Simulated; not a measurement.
# Stack of 1T-PtSe2 under 1T-ZnBr2, upper layer turned by 180° in a perpendicular field

Wanted: the out-of-plane response of the stack of 1T-PtSe2 under 1T-ZnBr2, upper layer turned by 180°. A positive field points along +c.

Main program and level: unnamed code; plane-wave DFT, PBE-D3(BJ), built-in PAW.

## 1. Set-up

The cell holds 6 atoms: 2 Se, 1 Pt, 2 Br and 1 Zn. Its edges and angles: a = 3.532 Å, b = 3.532 Å, c = 47.444 Å, α = 90.0°, β = 90.0°, γ = 120.0°. Regions: layer 1: 1T-PtSe2, 3 atoms (2 Se and 1 Pt); layer 2: 1T-ZnBr2, 3 atoms (2 Br and 1 Zn). Vacuum lies along c.

## 2. Relaxing the slab

The starting cell is a guess, so the in-plane lattice and the atoms are relaxed first, with the slab cut off from its images along the normal.

File input.yaml:

```yaml
crystal:
  lattice:
    - [3.532297, 0.0, 0.0]
    - [-1.7661485, 3.0590589357, 0.0]
    - [0.0, 0.0, 47.4443505643]
  atoms:
    - { symbol: Se, position: [0.6666666667, 0.3333333333, 0.4131155715] }
    - { symbol: Pt, position: [0.0, 0.0, 0.4370142841] }
    - { symbol: Se, position: [0.3333333333, 0.6666666667, 0.4609129967] }
    - { symbol: Br, position: [0.6666666667, 0.3333333333, 0.5273065707] }
    - { symbol: Zn, position: [0.3333333333, 0.6666666667, 0.5570954996] }
    - { symbol: Br, position: [0.0, 0.0, 0.5868844285] }
  periodic: [true, true, false]
kpoints:
  mp_grid: { grid: [12, 12, 1] }
hamiltonian:
  xc: pbe
  dispersion: d3bj
scf:
  occupations: { method: fermi_dirac, width: 0.05 }
  convergence: { dr2_threshold: 1.0e-09 }
relax:
  f_tol: 0.004
  max_steps: 90
  cell: {}
output:
  write_potential: true
  write_density: true
  volumetric_format: npy
```

Run with:

```sh
> dft run input.yaml --threads 4 --pin off --max-ram 6144MiB --backend cpu --events-out ev --progress --plain --runs-dir out
```

Numbers of over 12 decimals in the logs are rounded to 6 here.

Output:

```text
Warning: relax.cell: scf.convergence.dr2_threshold = 1e-9 eV is looser than the 1.80257952191e-10 eV advised for a relaxation that steers and ends on the stress (1e-10 eV for each atom of the cell: 6, times the square of relax.cell.stress_2d_tol = 0.05 N/m over 18.2 Å (the atoms' height at the walk's start and 5 Å past either face), 2.741e-2 GPa, over a crystal's default 0.05). What an SCF threshold leaves in a stress goes as its square root, and in the free energy as the threshold itself, and one threshold admits the most on a small cell: [figures from the program's tests cut] Set scf.convergence.dr2_threshold to 1.80257952191e-10 eV or tighter. [rest of the remark cut]
Engine: dft, x86_64-unknown-linux-gnu
Pseudopotentials: kind: paw
Pseudopotential: Se, paw, valence charge 16, recommended cutoff 420 eV (normal), Se.paw
Pseudopotential: Pt, paw, valence charge 18, recommended cutoff 420 eV (normal), Pt.paw
Pseudopotential: Br, paw, valence charge 7, recommended cutoff 420 eV (normal), Br.paw
Pseudopotential: Zn, paw, valence charge 12, recommended cutoff 420 eV (normal), Zn.paw
Functional definition: PBE
  parameter kappa = 0.804
  parameter beta = 0.066725
  exchange = pbe_x(kappa = kappa, mu = beta*pi^2/3)
  correlation = pbe_c(beta = beta)
Crystal: 6 atoms, lattice volume = 512.660 Å³
Basis set: ecut = 420 eV, 9945 PW (Γ), exchange–correlation on 48×48×640 points (8 copies of the dense FFT grid, shifted against one another)
Bands: 46, of which v1, the nominal top of the filled ones, is band 38 counted from 1 (37 counted from 0)
Symmetry: 6 space group operations
Space group: P3m1 (ITA 156), of the structure as read, at distance tolerance 8.0e-5 Å
k-points: 19 of 144 (time reversal used)
Non-local potential: Se, projectors of the file, l = 0: 2, l = 1: 2, l = 2: 3, l = 3: 1
Non-local potential: Pt, projectors of the file, l = 0: 3, l = 1: 2, l = 2: 2, l = 3: 1
Non-local potential: Br, projectors of the file, l = 0: 2, l = 1: 2, l = 2: 2
Non-local potential: Zn, projectors of the file, l = 0: 2, l = 1: 2, l = 2: 3, l = 3: 1
PAW form: soft (Blöchl's): semilocal exchange-correlation on the pseudo side does not see the compensation charge
PAW one-centre angular grid: Se, 590 points (default); XC on 64 Gauss nodes
PAW one-centre angular grid: Pt, 590 points (default); XC on 64 Gauss nodes
PAW one-centre angular grid: Br, 110 points (default); XC on 64 Gauss nodes
PAW one-centre angular grid: Zn, 590 points (default); XC on 64 Gauss nodes
Initial density: superposition of atomic densities (neutral atoms: chi_scale 0, normalization atom), corrected by the library's trained network
Initial wavefunctions: pseudopotential atomic-orbital guess
Functional: x = pbe(κ = 0.804, μ = 0.219515), c = pbe(β = 0.066725)
SCF iter   1: F=—  HF=-32350.104870 eV  |F-HF|=—  |Δ(HF+E_count)|=         —  Δρ=1.45e-3  dr2=5.31e-2  ethr=1.77e-3  ⟨swp⟩=18.4  Hψ=6611  notcnv=0  defer=17
preconditioner: auto → Resta (q_TF=auto, 1.985 Å⁻¹)  ε∞=2.0  [insulator: Δε(μ)=1.521 eV  Ē_g=11.251 eV  σ=0.050 eV  W_gap=1.00  n_scr=28 (ndim 8)  ℏωp=11.4 eV  f_vac=0.749  D(μ)=0.00/eV (n_scr^D=0)  ε∞_Penn≈2.0  vacuum switching on, ρ_ref=9.2e-3 e/Å³]
SCF iter   2: F=—  HF=-32350.100782 eV  |F-HF|=—  |Δ(HF+E_count)|=   4.09e-3  Δρ=1.10e-3  dr2=3.09e-2  ethr=6.98e-5  ⟨swp⟩=4.5  Hψ=2443  notcnv=0  defer=39
SCF iter   3: F=—  HF=-32350.098555 eV  |F-HF|=—  |Δ(HF+E_count)|=   2.23e-3  Δρ=6.36e-4  dr2=1.71e-2  ethr=4.06e-5  ⟨swp⟩=3.3  Hψ=1582  notcnv=0  defer=39
SCF iter   4: F=—  HF=-32350.096645 eV  |F-HF|=—  |Δ(HF+E_count)|=   1.91e-3  Δρ=2.83e-4  dr2=1.64e-3  ethr=2.26e-5  ⟨swp⟩=2.5  Hψ=1252  notcnv=0  defer=39
SCF iter   5: F=—  HF=-32350.096543 eV  |F-HF|=—  |Δ(HF+E_count)|=   1.02e-4  Δρ=1.18e-4  dr2=7.58e-5  ethr=2.16e-6  ⟨swp⟩=3.1  Hψ=1737  notcnv=0  defer=39
SCF iter   6: F=—  HF=-32350.096592 eV  |F-HF|=—  |Δ(HF+E_count)|=   4.96e-5  Δρ=5.04e-5  dr2=1.66e-5  ethr=9.97e-8  ⟨swp⟩=3.2  Hψ=1867  notcnv=0  defer=39
SCF iter   7: F=—  HF=-32350.096594 eV  |F-HF|=—  |Δ(HF+E_count)|=   1.62e-6  Δρ=2.59e-5  dr2=4.02e-6  ethr=2.18e-8  ⟨swp⟩=3.1  Hψ=1739  notcnv=0  defer=39
SCF iter   8: F=—  HF=-32350.096692 eV  |F-HF|=—  |Δ(HF+E_count)|=   9.77e-5  Δρ=8.03e-6  dr2=3.14e-7  ethr=5.29e-9  ⟨swp⟩=2.8  Hψ=1547  notcnv=0  defer=40
SCF iter   9: F=—  HF=-32350.096692 eV  |F-HF|=—  |Δ(HF+E_count)|=   6.13e-8  Δρ=2.69e-6  dr2=3.34e-8  ethr=4.13e-10  ⟨swp⟩=3.4  Hψ=1976  notcnv=0  defer=40
SCF iter  10: F=—  HF=-32350.096692 eV  |F-HF|=—  |Δ(HF+E_count)|=   4.62e-8  Δρ=9.89e-7  dr2=3.87e-9  ethr=4.39e-11  ⟨swp⟩=3.2  Hψ=1685  notcnv=0  defer=41
SCF iter  11: F=—  HF=-32350.096692 eV  |F-HF|=—  |Δ(HF+E_count)|=   1.12e-8  Δρ=5.42e-7  dr2=1.84e-9  ethr=1.32e-12  ⟨swp⟩=13.6  Hψ=7682  notcnv=0
SCF iter  12: F=-32350.096692 eV  HF=-32350.096692 eV  |F-HF|=1.46e-10  |Δ(HF+E_count)|=   2.33e-9  Δρ=1.34e-7  dr2=9.21e-11  ethr=1.32e-12  ⟨swp⟩=11.3  Hψ=6338  notcnv=0
SCF 1 converged in 12 iterations: F = -32350.096692 eV  dr2 = 9.21e-11
  greatest PAW one-centre occupation: 1.000 electrons in one spin orbital (limit 2), on the Pt atom at site 1 (counted from 0), in its partial waves of l = 0
relax step   1: F+E_penalty+E_count = -32350.09669172 eV  Δ(F+E_penalty+E_count) = +0.000e0 eV  max|allowed force component| = 4.870e0 eV/Å  Δτ_max = 0.0000 Å  P = +29.999 N/m  Ω = 512.660 Å³  fix = [c, alpha, beta]  reactions: c +0.000 N/m  (12 SCF iters, accepted)
Crystal: 6 atoms, lattice volume = 527.957 Å³
Basis set: ecut = 420 eV, 10137 PW (Γ), exchange–correlation on 48×48×640 points (8 copies of the dense FFT grid, shifted against one another)
Initial density: handed on by an earlier stage of this run
Initial wavefunctions: those handed on with the density
iter 1 solved again at ethr=1.47e-4 eV; its pass at ethr=3.10e-3 eV (dr2=1.12e-1 eV) is discarded
SCF iter   1: F=—  HF=-32351.656923 eV  |F-HF|=—  |Δ(HF+E_count)|=         —  Δρ=4.91e-3  dr2=1.12e-1  ethr=1.47e-4  ⟨swp⟩=4.6  Hψ=6159  notcnv=0
preconditioner: auto → Resta (q_TF=auto, 1.975 Å⁻¹)  ε∞=2.1  [insulator: Δε(μ)=1.420 eV  Ē_g=10.693 eV  σ=0.050 eV  W_gap=1.00  n_scr=28 (ndim 8)  ℏωp=11.2 eV  f_vac=0.744  D(μ)=0.00/eV (n_scr^D=0)  ε∞_Penn≈2.1  vacuum switching on, ρ_ref=8.3e-3 e/Å³]
SCF iter   2: F=—  HF=-32351.645042 eV  |F-HF|=—  |Δ(HF+E_count)|=   1.19e-2  Δρ=2.97e-3  dr2=6.07e-2  ethr=1.47e-4  ⟨swp⟩=4.3  Hψ=1866  notcnv=0  defer=7
SCF iter   3: F=—  HF=-32351.644320 eV  |F-HF|=—  |Δ(HF+E_count)|=   7.21e-4  Δρ=1.79e-3  dr2=7.44e-2  ethr=7.99e-5  ⟨swp⟩=3.5  Hψ=1737  notcnv=0  defer=33
[...]
Basis set: ecut = 420 eV, 11199 PW (Γ), exchange–correlation on 50×50×640 points (8 copies of the dense FFT grid, shifted against one another)
Initial wavefunctions: pseudopotential atomic-orbital guess (no wavefunctions were taken with the density)
iter 1 solved again at ethr=5.59e-6 eV; its pass at ethr=3.10e-3 eV (dr2=4.25e-3 eV) is discarded
SCF iter   1: F=—  HF=-32351.900715 eV  |F-HF|=—  |Δ(HF+E_count)|=         —  Δρ=4.53e-4  dr2=3.97e-5  ethr=5.59e-6  ⟨swp⟩=4.7  Hψ=8905  notcnv=0
eigensolver tolerance schedule: the retry pair's looser diagonalisation over-reported the residual by 106.05 of it (diagonalisation noise at 0.24 of the residual, at the tolerance the schedule requests for it); recorded, not acted on — ethr = c·dr2/N_el stays at c = 1.0e-1
preconditioner: auto → Resta (q_TF=auto, 1.950 Å⁻¹)  ε∞=2.1  [insulator: Δε(μ)=1.454 eV  Ē_g=10.275 eV  σ=0.050 eV  W_gap=1.00  n_scr=34 (ndim 8)  ℏωp=10.8 eV  f_vac=0.741  D(μ)=0.00/eV (n_scr^D=0)  ε∞_Penn≈2.1  vacuum switching on, ρ_ref=7.7e-3 e/Å³]
SCF iter   2: F=—  HF=-32351.917527 eV  |F-HF|=—  |Δ(HF+E_count)|=   1.68e-2  Δρ=2.35e-4  dr2=4.21e-5  ethr=5.22e-8  ⟨swp⟩=4.0  Hψ=2575  notcnv=0  defer=3
SCF iter   3: F=—  HF=-32351.923365 eV  |F-HF|=—  |Δ(HF+E_count)|=   5.84e-3  Δρ=1.14e-4  dr2=1.58e-4  ethr=5.22e-8  ⟨swp⟩=2.8  Hψ=1481  notcnv=0  defer=3  recentre
SCF iter   4: F=—  HF=-32351.924817 eV  |F-HF|=—  |Δ(HF+E_count)|=   1.45e-3  Δρ=4.89e-5  dr2=1.75e-5  ethr=5.22e-8  ⟨swp⟩=3.0  Hψ=1392  notcnv=0  defer=4
SCF iter   5: F=—  HF=-32351.925308 eV  |F-HF|=—  |Δ(HF+E_count)|=   4.92e-4  Δρ=1.25e-5  dr2=4.15e-7  ethr=2.31e-8  ⟨swp⟩=2.1  Hψ=1282  notcnv=0  defer=7
SCF iter   6: F=—  HF=-32351.925447 eV  |F-HF|=—  |Δ(HF+E_count)|=   1.39e-4  Δρ=4.04e-6  dr2=1.04e-7  ethr=5.46e-10  ⟨swp⟩=3.0  Hψ=1641  notcnv=0  defer=9
SCF iter   7: F=—  HF=-32351.925451 eV  |F-HF|=—  |Δ(HF+E_count)|=   3.59e-6  Δρ=2.15e-6  dr2=2.57e-8  ethr=1.37e-10  ⟨swp⟩=2.9  Hψ=1588  notcnv=0  defer=10
SCF iter   8: F=—  HF=-32351.925453 eV  |F-HF|=—  |Δ(HF+E_count)|=   2.36e-6  Δρ=8.34e-7  dr2=2.77e-9  ethr=3.38e-11  ⟨swp⟩=2.8  Hψ=1381  notcnv=0  defer=11
iter 9 met the thresholds in force, and the SCF goes on: an eigenvalue changes by 3.20 meV, over its tolerance of 1.13 meV (output.eigenvalues, Limitations)
SCF iter   9: F=-32351.925454 eV  HF=-32351.925454 eV  |F-HF|=2.95e-9  |Δ(HF+E_count)|=   9.01e-7  Δρ=1.90e-7  dr2=4.41e-10  ethr=1.32e-12  ⟨swp⟩=22.7  Hψ=7960  notcnv=0
iter 10 met the thresholds in force, and the SCF goes on: an eigenvalue changes by 3.46 meV, over its tolerance of 1.06 meV (output.eigenvalues, Limitations)
SCF iter  10: F=-32351.925454 eV  HF=-32351.925454 eV  |F-HF|=5.12e-9  |Δ(HF+E_count)|=   2.71e-9  Δρ=9.03e-8  dr2=8.41e-11  ethr=1.00e-12  ⟨swp⟩=8.4  Hψ=5777  notcnv=0
Mixer restart at iter 10: flushing history
SCF iter  11: F=-32351.925454 eV  HF=-32351.925454 eV  |F-HF|=3.98e-9  |Δ(HF+E_count)|=   5.66e-9  Δρ=2.66e-7  dr2=4.48e-9  ethr=1.00e-12  ⟨swp⟩=2.0  Hψ=1232  notcnv=0  κ⁻¹=1.0e0(r=1)
SCF iter  12: F=-32351.925454 eV  HF=-32351.925454 eV  |F-HF|=3.06e-10  |Δ(HF+E_count)|=  4.44e-10  Δρ=8.31e-8  dr2=3.62e-10  ethr=1.00e-12  ⟨swp⟩=9.7  Hψ=5608  notcnv=0
SCF 9 converged in 12 iterations: F = -32351.925454 eV  dr2 = 3.62e-10
relax step   9: F+E_penalty+E_count = -32351.92545417 eV  Δ(F+E_penalty+E_count) = -3.550e-3 eV  max|allowed force component| = 1.446e-3 eV/Å  Δτ_max = 0.0000 Å  P = -0.009 N/m  Ω = 570.493 Å³  fix = [c, alpha, beta]  reactions: c -0.000 N/m  stress off target by 9.35e-3 N/m on what of the cell is left free  SCF on the basis re-selected at this cell (its energy is not comparable with the rows above)  (12 SCF iters)
basis re-selected at this cell: Δ(F+E_penalty+E_count) = -3.550e-3 eV, ΔP = -0.009 N/m vs the last step (what re-selecting the basis moved, of the pressure what is left beyond the Pulay correction that the steps carried, after the strain that the cell walked since its last selection, with what the two solves' SCF thresholds leave and, on support functions, any second-order correction that the steps lacked; it is no measure of the basis error at this ecutwfc). The dense FFT grid was sized anew with the basis: this SCF ran on 25×25×320 points, the steps before it on 24×24×320, so part of this shift can come from that change (see relax.cell in the input reference). [rest of the remark cut]
WARN: The output density's exchange-correlation potential varies sharply where the density is thin. Do not read a vacuum level from v_tot or v_xc, or from such a field of the output density. On a cell that repeats whose density bears no net charge and no dipole along the vacuum's axis use v_es (v_loc + v_h of the components); under efield.dipole_correction with no amplitude use v_es + v_field, which holds any externa [...]
SCF converged after 12 iterations
an eigenvalue changed by more than its tolerance at an iteration that met the thresholds in force, so the SCF went on 2 times, its first undamped step at iteration 10: the last check found none over its tolerance
Free energy (F): -32351.925454 eV
Harris-Foulkes:  -32351.925454 eV  (|F-HF|=3.06e-10)
Internal energy: -32351.925454 eV  (E = F + TS)
E sigma→0 (E₀):  -32351.925454 eV
Entropy (-TS):   -0.000000 eV (-0.000 meV/atom)
Fermi energy:    -4.828789 eV
--- Per-component energies (eV) ---
  E_band       = -2155.923795
  E_kinetic    = 1270.736768
  E_local      = -377349.299153  (includes V_loc(G=0)·N_el)
  E_nonlocal   = -231.614094
  E_hartree    = 187595.473809
  E_xc         = -1134.354244
  E_vxc        = -755.792179  (∫ρ·V_xc dr)
  E_paw        = -19603.531298  (= ΣΔE_a)
  E_vpaw       = -280.900668  (= ΣTr[D̂ρ^β])
  E_aug_tail   = -0.001368  (compensation charges beyond the density's cutoff)
  E_ewald      = 177102.453776
  E_disp       = -1.789649  (pairwise vdW)
  E_smearing   = -0.000000  (= −TS)
  E_closure    = -0.000000  (closes the sum)
  Σ components = -32351.925454   (vs F -32351.925454, Δ=0.00e0)
--- Forces (eV/Å), atoms counted from 1 ---
  atom   1  Se     0.00000000     0.00000000     0.00080194
  atom   2  Pt     0.00000000     0.00000000    -0.00134210
  atom   3  Se     0.00000000    -0.00000000     0.00054986
  atom   4  Br     0.00000000     0.00000000     0.00144548
  atom   5  Zn    -0.00000000    -0.00000000    -0.00005164
  atom   6  Br     0.00000000    -0.00000000    -0.00140408
  max |Σ_I F_I| component: 5.31e-7 eV/Å
--- 2D stress c σ (N/m, compression-positive) ---
       -0.009352       0.000000      -0.000000
        0.000000      -0.009352       0.000000
       -0.000000       0.000000      -0.000000
  P = ½ c Tr σ = -0.0094 N/m
--- Band table (eV; the first three rows and the last of 19) ---
  k-point 0: bands = [... 34 lower, -6.7934, -6.0599, -5.6150, -5.6150, -3.2655, -2.6327, -2.6327, -1.5004, ... 4 higher]
  k-point 1: bands = [... 34 lower, -7.0463, -5.9408, -5.6189, -5.6114, -3.1673, -2.9688, -2.7456, -1.1555, ... 4 higher]
  k-point 2: bands = [... 34 lower, -7.1005, -5.8102, -5.6829, -5.6221, -3.9351, -2.9493, -2.6229, -0.7077, ... 4 higher]
  k-point 18: bands = [... 34 lower, -7.8024, -7.6576, -6.5746, -6.5552, -3.8560, -3.7506, -2.7264, 0.0556, ... 4 higher]
  the weakly bound empty levels are not read free of the cell's end (no_gap_told)
--- Relaxed structure (8 steps of the walk, 8 accepted, 1 SCFs on fresh bases) ---
  F+E_penalty+E_count = -32351.92545417 eV   max|allowed force component| = 1.446e-3 eV/Å   (the final SCF, on the basis selected at the relaxed cell)
  cell:  # Å, volume = 570.4933 Å³
    - [3.726213, 0.0, 0]
    - [-1.863107, 3.226995, 0]
    - [0, 0, 47.4443505643]
  atoms:
    - { symbol: Se, position: [0.666667, 0.333333, 0.407358] }
    - { symbol: Pt, position: [-1.902455919100933e-18, 0, 0.435101] }
    - { symbol: Se, position: [0.333333, 0.666667, 0.462595] }
    - { symbol: Br, position: [0.666667, 0.333333, 0.527586] }
    - { symbol: Zn, position: [0.333333, 0.666667, 0.559051] }
    - { symbol: Br, position: [3.7322426750424564e-18, 0, 0.590639] }
```

Wall time 4.5 min (4 threads of Intel Xeon at 2.50GHz (Skylake/Cascade Lake), shared host); peak memory 1.2 GiB; 16 min of CPU time.

The steps of the relaxation:

| step | energy less that of the first step (eV) | largest force component (eV/Å) | volume (Å³) |
| --- | --- | --- | --- |
| 1 | 0.0000 | 4.8698 | 512.66 |
| 2 | -1.5428 | 0.8864 | 527.96 |
| 3 | -1.7943 | 0.3440 | 559.13 |
| 4 | -1.8225 | 0.0857 | 572.03 |
| 5 | -1.8241 | 0.0389 | 571.58 |
| 6 | -1.8251 | 0.0090 | 570.56 |
| 7 | -1.8252 | 0.0049 | 570.44 |
| 8 | -1.8252 | 0.0013 | 570.49 |
| 9* | -1.8288 | 0.0014 | 570.49 |

Relaxation steps marked * repeat the geometry before them on a plane-wave basis chosen anew for their cell, so energy and pressure can jump there.

The run keeps the 6 symmetry operations that it works with, so distortions that break them were not tested.

| cell as run | before | after | change |
| --- | --- | --- | --- |
| a (Å) | 3.532 | 3.726 | +5.5 % |
| b (Å) | 3.532 | 3.726 | +5.5 % |

The atoms that moved most (Å, along periodic axes as changes of fractional coordinates times the final cell, across vacuum about the mean position):

| atom | dx | dy | dz | length |
| --- | --- | --- | --- | --- |
| Se1 | 0.000 | 0.000 | -0.273 | 0.273 |
| Br6 | 0.000 | 0.000 | 0.178 | 0.178 |
| Zn5 | 0.000 | 0.000 | 0.093 | 0.093 |
| Pt2 | 0.000 | 0.000 | -0.091 | 0.091 |
| Se3 | 0.000 | 0.000 | 0.080 | 0.080 |
| Br4 | 0.000 | 0.000 | 0.013 | 0.013 |

The relaxed structure:

```xyz
6
Lattice="3.7262 0.0000 0.0000 -1.8631 3.2270 0.0000 0.0000 0.0000 47.4444" Properties=species:S:1:pos:R:3
Se    1.8631    1.0757   19.3268
Pt    0.0000    0.0000   20.6431
Se    0.0000    2.1513   21.9475
Br    1.8631    1.0757   25.0310
Zn    0.0000    2.1513   26.5238
Br    0.0000    0.0000   28.0225
```

The lattice constant a goes from 3.532 to 3.726 Å.

(Continued in part 2 of 2.)

[Logs are printed without paths, hosts, clocks, repeated set-up lines and the standing remarks that a program may print on its own settings, such as how far it seeks lower states.]

[Hosts, paths, dates, database ids (printed as entryN), source tags and the programs' standing remarks are cut or masked in the printed files.]

[Maps of the electrostatic potential energy from the program leave out the sawtooth potential of an applied field or a dipole correction, so their vacuum need not be flat; planar profiles and work functions include it.]
